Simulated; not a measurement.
# Structural relaxation of random alloy of the zinc-blende GaAs-AlAs line, x = 0.375 (64 atoms), part 2 of 3

Aim: bring random alloy of the zinc-blende GaAs-AlAs line, x = 0.375 (64 atoms) to a nearby minimum of the energy and see what moves.

Kohn-Sham DFT, PBE, PAW (set soft_2), plane waves.

The cell: 20 Ga, 32 As and 12 Al. The host structure and its lattice constant were typed by rule, without a check against the phase diagram. Only the Γ point is sampled in the main run, in a cell whose shortest periodic width is 11 Å.

So far. Step 3 (Cell and atoms relaxed): The relaxation changed the energy by -4.88 meV/atom, and atoms moved by 0.031 Å r.m.s., 0.063 Å at most.

### Step 5. Single point at the relaxed geometry

The electronic structure is read at the final geometry, in a run of its own.

File input.yaml:

```yaml
crystal:
  lattice:
    - [11.48398, -0.00044, 0.00071]
    - [-0.00044, 11.48485, -0.00048]
    - [0.00071, -0.00048, 11.48609]
  atoms:
    - { symbol: Ga, position: [0.00039, 0.00021, 0.00012] }
    - { symbol: As, position: [0.12528, 0.12525, 0.12592] }
    - { symbol: Al, position: [0.99995, 0.2501, 0.25019] }
    - { symbol: As, position: [0.12528, 0.37516, 0.37426] }
    [... 54 atom lines left out ...]
    - { symbol: Al, position: [0.49981, 0.75028, 0.75021] }
    - { symbol: As, position: [0.62512, 0.87529, 0.87428] }
    - { symbol: Ga, position: [0.75031, 0.50034, 0.74994] }
    - { symbol: As, position: [0.87546, 0.62488, 0.87536] }
    - { symbol: Ga, position: [0.74994, 0.75026, 0.50019] }
    - { symbol: As, position: [0.87475, 0.87565, 0.62559] }
kpoints:
  mp_grid: { grid: [1, 1, 1] }
hamiltonian:
  xc: pbe
scf:
  occupations: { method: fermi_dirac, width: 0.025 }
output:
  forces: true
  stress: true
  populations: true
  dos:
    method: { smearing: { sigma: 0.08 } }
    de: 0.05
    projected: { site_lists: { Al: [Al], As: [As], Ga: [Ga] } }
  eigenvalues: true
  write_density: true
  write_potential: true
  volumetric_format: npy
```

Started as:

```console
dft run input.yaml --threads 4 --pin off --max-ram 8192MiB --backend cpu --events-out ev --progress --plain --runs-dir out
```

Numbers of over 12 decimals in the logs are rounded to 6 here.

Output:

```text
[...]
Crystal: 64 atoms, lattice volume = 1514.921 Å³
Basis set: ecut = 420 eV, 29423 PW (Γ), exchange–correlation on 160×160×160 points (8 copies of the dense FFT grid, shifted against one another)
Bands: 466, of which v1, the nominal top of the filled ones, is band 388 counted from 1 (387 counted from 0)
Symmetry: 1 space group operations
[...]
k-points: 1
[...]
SCF iter   1: F=—  HF=-237527.171407 eV  |F-HF|=—  |Δ(HF+E_count)|=         —  Δρ=1.52e-3  dr2=2.86e-2  ethr=1.77e-3  ⟨swp⟩=6.0  Hψ=1713  notcnv=0  defer=8
[...]
SCF iter   8: F=-237527.147156 eV  HF=-237527.147156 eV  |F-HF|=3.77e-8  |Δ(HF+E_count)|=   4.77e-7  Δρ=1.72e-6  dr2=3.71e-8  ethr=1.29e-11  ⟨swp⟩=15.0  Hψ=4092  notcnv=0
SCF 1 converged in 8 iterations: F = -237527.147156 eV  dr2 = 3.71e-8
[...]
SCF converged after 8 iterations
Free energy (F): -237527.147156 eV
[...]
Internal energy: -237527.147155 eV  (E = F + TS)
E sigma→0 (E₀):  -237527.147156 eV
Entropy (-TS):   -0.000002 eV (-0.000 meV/atom)
Fermi energy:    7.354133 eV
[...]
--- Forces (eV/Å), atoms counted from 1 ---
  atom   1  Ga    -0.00029541     0.00314345     0.00097571
  atom   2  As    -0.00102232    -0.00199891    -0.00137570
  atom   3  Al     0.00345971     0.00127306    -0.00118721
  atom   4  As    -0.00349091     0.00125802    -0.00128455
  atom   5  Al    -0.00218998     0.00301556    -0.00087906
  atom   6  As    -0.00067621    -0.00279019    -0.00050621
  atom   7  Ga    -0.00061212     0.00123254     0.00188177
  atom   8  As     0.00060178    -0.00011345    -0.00029447
  atom   9  Ga    -0.00218492     0.00124166    -0.00293341
  atom  10  As     0.00127066    -0.00192013     0.00087199
  atom  11  Ga    -0.00025407     0.00082777     0.00048686
  atom  12  As     0.00121137     0.00030581     0.00061140
  atom  13  Al     0.00228133    -0.00106220     0.00003464
  atom  14  As    -0.00138123    -0.00163420    -0.00098533
[...]
atom  63  Ga     0.00233488     0.00539174    -0.00131479
  atom  64  As     0.00027117     0.00089919     0.00118273
  max |Σ_I F_I| component: 3.11e-6 eV/Å
--- Stress (GPa, compression-positive) ---
        0.025969       0.002474      -0.005733
        0.002474       0.021525       0.005676
       -0.005733       0.005676       0.015010
  P = ⅓ Tr σ = 0.0208 GPa (0.208 kbar)
--- Band table (eV) ---
[...]
--- Löwdin populations: 64 sites ---
  site symbol       q [e]
     0     Ga     12.9106
     1     As     15.2056
     2     Al      2.5916
[...]
63     As     15.1223
  spilling = 0.001803 (of n_electrons = 776.000000)
```

Wall time 52 s (4 threads of Intel Xeon at 2.50GHz (Skylake/Cascade Lake), shared host); peak memory 2.2 GiB; 3 min of CPU time.

Numbers from this run:

- free energy: -237527.1472 eV
- free energy per atom: -3711.3617 eV/atom
- SCF cycles: 8
- pressure: 0.02083 GPa
- r.m.s. force component: 0.00183 eV/Å
- longest force: 0.00664 eV/Å
- Fermi energy: 7.354 eV
- gap (highest filled to lowest empty level): 0.7163 eV
- spilling of the projection: 0.001803

Löwdin charges by element (they lack the spilled electrons, 0.022 e an atom on average):

```
element  coordination  atoms  mean charge (e)  spread   least     most
     Al           all     12            0.408  8.0e-4   0.407    0.409
     As           all     32           -0.164  0.0722  -0.289  -0.0391
     Ga           all     20           0.0881  9.0e-4  0.0868   0.0896
```

Charge against the make-up of the first shell:

```
Al neighbours of As  atoms  mean charge (e)
                  0      3           -0.039
                  1     15           -0.123
                  2      9           -0.206
                  3      5           -0.289
```

States in the cell by windows of 1 eV, zero at the Fermi level; the larger projections on atomic orbitals stand beside the total:

```
from (eV)  to (eV)  total  As p  Ga p  Al p  Ga s  Al s  As s
      -10       -7    0.0   0.0   0.0   0.0   0.0   0.0   0.0
       -7       -6   22.2   9.9   0.8   0.5   8.8   1.6   0.3
       -6       -5   27.0  12.5   1.4   0.8   5.8   4.1   2.3
       -5       -4    7.5   3.6   0.1   0.1   1.6   0.8   1.3
       -4       -3   53.2  31.3  11.1   6.5   1.2   1.7   1.1
       -3       -2   12.1   7.9   2.6   1.5   0.0   0.0   0.0
       -2       -1   63.9  46.4  11.1   5.8   0.0   0.0   0.0
       -1        0    6.0   5.2   0.5   0.1   0.0   0.0   0.0
        0        1    8.0   0.8   0.8   0.7   2.7   0.7   2.1
        1        2   24.4   4.6   5.7   3.9   3.7   1.9   2.3
        2        3   33.0   7.4   7.3   4.7   3.9   2.8   3.6
        3        4   12.3   2.4   4.0   2.7   0.4   0.7   0.6
        4        5   46.1  12.6  12.0   7.4   2.4   2.4   1.6
```

Between -26 and -10 eV lie 264 more states.

The stored curve holds about 456 of the 776 electrons; the rest, give or take the few that broadening carries across the Fermi level, lie in deeper levels below its range.

The levels nearest the highest filled one (over half full), pooled over k-points and spins:

```
level less the highest filled one (eV)  occupation
                                -0.941           2
                                -0.940           2
                                -0.940           2
                               -0.0026           2
                                -0.002           2
                                     0           2
                                 0.716           0
                                  1.11           0
                                  1.11           0
                                  1.13           0
                                  1.51           0
                                  1.51           0
```

Electrostatic potential energy in the ac plane at fractional y = 0.000, with atoms of Ga and Al within 0.2 Å of it. With pseudopotentials it is smooth inside the atoms' cores, unlike the true potential.

Ten even steps from '0' (-15 eV) to '9' (11 eV), each cell a mean:
```
00379999999986100037999999998610
24789999999998532478999999999853
88999999999999888889999999999988
99999876678899999999987667889999
99998732225899999999873222589999
99998514632799999999851463279999
99998623423799999999862342379999
99999853346899999999985334789999
99999988888999999999998888899999
67899999999998766788999999999886
01589999999987322258999999999730
00279999999985246327999999998500
00379999999986234237999999998610
24789999999997533468999999999853
88899999999999888889999999999988
99999876678899999999987667889999
99998732225899999999873222589999
99998514632799999999851463279999
99998623423799999999862342379999
99999853346899999999985334689999
99999988888999999999998888899999
67899999999998876789999999999886
01589999999997300158999999999730
00279999999985000027999999998500
```
Columns run along a (11.5 Å; values clipped at the 3rd and 97th percentile), rows up along c (11.5 Å). Atoms in or near the plane, at fractional coordinates: Ga at (0.00, 0.00), Al at (0.25, 0.25), Ga at (0.00, 0.50), Al at (0.25, 0.75), Ga at (0.50, 0.00), Al at (0.75, 0.25), Al at (0.50, 0.50), Al at (0.75, 0.75).

Valence density in the ac plane at fractional y = 0.000, with atoms of Ga and Al within 0.2 Å of it. It is the smooth field of the valence electrons, not physical close to the nuclei.

Ten steps, logarithmic in the rise over the least value, from '_' (0 e/Å³) to '@' (32 e/Å³), each cell a mean:
```
%%++::____________________..--##%%++::____________________..--##
::....____________________....::::....____________________....::
________________________________________________________________
________________________________________________________________
________________________________________________________________
________________________________________________________________
________________________________________________________________
________________________________________________________________
________________________________________________________________
....________________________________________________________....
++--..____________________________________________________..::==
@@**::..__________________________________________________..==%%
%%++::____________________________________________________..--##
::....____________________________________________________....::
________________________________________________________________
________________________________________________________________
________________________________________________________________
________________________________________________________________
________________________________________________________________
________________________________________________________________
________________________________________________________________
....__________________________......________________________....
++--..____________________..::==++--..____________________..::==
@@**::..__________________..==%%@@**::..__________________..==%%
```
Columns run along a (11.5 Å), rows up along c (11.5 Å). Atoms in or near the plane, at fractional coordinates: Ga at (0.00, 0.00), Al at (0.25, 0.25), Ga at (0.00, 0.50), Al at (0.25, 0.75), Ga at (0.50, 0.00), Al at (0.75, 0.25), Al at (0.50, 0.50), Al at (0.75, 0.75).

Mean Löwdin charges: Al +0.41, As -0.16, Ga +0.09 e. Charges this small depend on the projection, at times even in sign. The charge on As changes by -0.083 e for each Al neighbour that takes the place of another kind, on average.

Local excerpt of 10 atoms (numbers count through the whole input) about As54, whose charge lies farthest from its element's mean; x, y, z are measured from there.

```
atom      x      y      z  distance (Å)  bonds  Löwdin charge (e)
As54   0.00   0.00   0.00          0.00      4              -0.04
Ga53  -1.43  -1.44  -1.44          2.49      4               0.09
Ga63  -1.44   1.44   1.44          2.49      4               0.09
Ga19   1.44   1.44  -1.44          2.49      4               0.09
Ga25   1.44  -1.44   1.44          2.49      4               0.09
As50  -2.87   0.00  -2.87          4.06      4              -0.04
As36  -2.87  -2.88   0.00          4.06      4              -0.12
As40   0.01  -2.87  -2.87          4.06      4              -0.21
As48   0.00  -2.88   2.87          4.06      4              -0.12
As56   0.00   2.88  -2.87          4.06      4              -0.12
```

The column of bonds counts only the pairs As-Ga within 2.88 Å, As-Al within 2.88 Å; other neighbours, such as metal atoms beside each other in a compound, aren't counted, and periodic images can show an atom twice.

### Step 6. K-mesh 2×2×2

Large cells are often run on few k-points; this run checks whether the reference had enough.

input.yaml, as its differences from that of step 5:

```diff
@@ -8,3 +8,3 @@
 kpoints:
-  mp_grid: { grid: [1, 1, 1] }
+  mp_grid: { grid: [2, 2, 2] }
 hamiltonian:
@@ -22,4 +22 @@
   eigenvalues: true
-  write_density: true
-  write_potential: true
-  volumetric_format: npy
```

Output:

```text
[...]
Crystal: 64 atoms, lattice volume = 1514.921 Å³
Basis set: ecut = 420 eV, 29423 PW (Γ), exchange–correlation on 160×160×160 points (8 copies of the dense FFT grid, shifted against one another)
Bands: 466, of which v1, the nominal top of the filled ones, is band 388 counted from 1 (387 counted from 0)
Symmetry: 1 space group operations
[...]
k-points: 8
[...]
SCF iter   1: F=—  HF=-237532.316385 eV  |F-HF|=—  |Δ(HF+E_count)|=         —  Δρ=1.68e-3  dr2=8.39e-2  ethr=1.77e-3  ⟨swp⟩=5.6  Hψ=13401  notcnv=0  defer=152
[...]
SCF iter   7: F=—  HF=-237532.277329 eV  |F-HF|=—  |Δ(HF+E_count)|=   3.66e-6  Δρ=7.92e-6  dr2=7.31e-7  ethr=1.37e-9  ⟨swp⟩=2.0  Hψ=6288  notcnv=0  defer=488
SCF iter   8: F=-237532.277331 eV  HF=-237532.277331 eV  |F-HF|=9.71e-8  |Δ(HF+E_count)|=   2.70e-6  Δρ=1.60e-6  dr2=8.75e-8  ethr=1.29e-11  ⟨swp⟩=10.4  Hψ=21534  notcnv=0
SCF 1 converged in 8 iterations: F = -237532.277331 eV  dr2 = 8.75e-8
[...]
SCF converged after 8 iterations
Free energy (F): -237532.277331 eV
[...]
Internal energy: -237532.277331 eV  (E = F + TS)
E sigma→0 (E₀):  -237532.277331 eV
Entropy (-TS):   -0.000000 eV (-0.000 meV/atom)
Fermi energy:    7.313992 eV
[...]
Σ components = -237532.277331   (vs F -237532.277331, Δ=0.00e0)
--- Forces (eV/Å), atoms counted from 1 ---
  atom   1  Ga    -0.00148311     0.00307156    -0.00244514
  atom   2  As    -0.01181521     0.00888344    -0.00953081
  atom   3  Al     0.00508787    -0.00025962    -0.00063569
  atom   4  As    -0.01344465    -0.00702933     0.00394721
[...]
atom  64  As     0.00359942    -0.00424935    -0.00405458
  max |Σ_I F_I| component: 3.47e-6 eV/Å
--- Stress (GPa, compression-positive) ---
       -0.129960       0.007224      -0.008215
        0.007224      -0.134233       0.003201
       -0.008215       0.003201      -0.140206
  P = ⅓ Tr σ = -0.1348 GPa (-1.348 kbar)
--- Band table (eV; the first three rows and the last of 8) ---
[...]
--- Löwdin populations: 64 sites ---
  site symbol       q [e]
     0     Ga     12.9303
     1     As     15.1802
     2     Al      2.6206
[...]
63     As     15.0981
  spilling = 0.001830 (of n_electrons = 776.000000)
```

Elapsed: 7.9 min, on 4 threads; peak memory 6.2 GiB.

The program notes that it cut back its work space to fit the memory limit.

Geometry and reference: those of the single point at the relaxed geometry.

Forces differ from those of the single point at the relaxed geometry by 5.6 meV/Å r.m.s.; the energy by -80 meV/atom, the pressure by -0.16 GPa and the gap by +0.013 eV. It took 7.9 min and 8 cycles; the reference's time can't be set against it, since the two runs asked for unlike analyses.

(Part 2 of 3 ends here.)

[Logs are printed without paths, hosts, clocks, repeated set-up lines and the standing remarks that a program may print on its own settings, such as how far it seeks lower states.]

[Hosts, paths, dates, database ids (printed as entryN), source tags and the programs' standing remarks are cut or masked in the printed files.]
